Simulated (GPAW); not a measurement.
Entries from a set of simulations; values are calculated unless marked as measured.

## Work function of H/Mo(110) at several levels

The cell holds 5 atoms: 4 Mo and 1 H. Its edges and angles: a = 2.728 Å, b = 2.728 Å, c = 21.932 Å, α = 90.0°, β = 90.0°, γ = 70.5°. Vacuum lies along c.

```
method                              : GPAW, PAW setups; slab in vacuum (and 2 further levels or steps)
program                             : GPAW 26.7.0
settings of one run                 : mode pw, cutoff 500 eV, PBE, k mesh (12, 12), fermi-dirac smearing, smearing width 0.1 eV, nbands 160, dipole on, probe 4.8 Å
cost                                : 10 runs, 3.3 h in all on 1 thread of Arm Neoverse V1, shared host (the runs of this entry)
notes                               : The in-plane lattice was kept as typed, which isn’t the functional’s own and leaves some strain; spin-orbit coupling and temperature are left out.
work function, upper and lower face : 5.175 and 4.625 eV
dipole along the normal             : -0.0214 e Å
```

With plane waves and PBE the work function is 5.18 eV on the upper face and 4.62 eV on the lower. The two faces differ by 0.55 eV, the step that the slab's dipole makes (e p/(ε0 A) gives 0.55 eV), so the dipole layer is needed.

[Logs are printed without paths, hosts, clocks, repeated set-up lines and the standing remarks that a program may print on its own settings, such as how far it seeks lower states.]

[Hosts, paths, dates, database ids (printed as entryN), source tags and the programs' standing remarks are cut or masked in the printed files.]
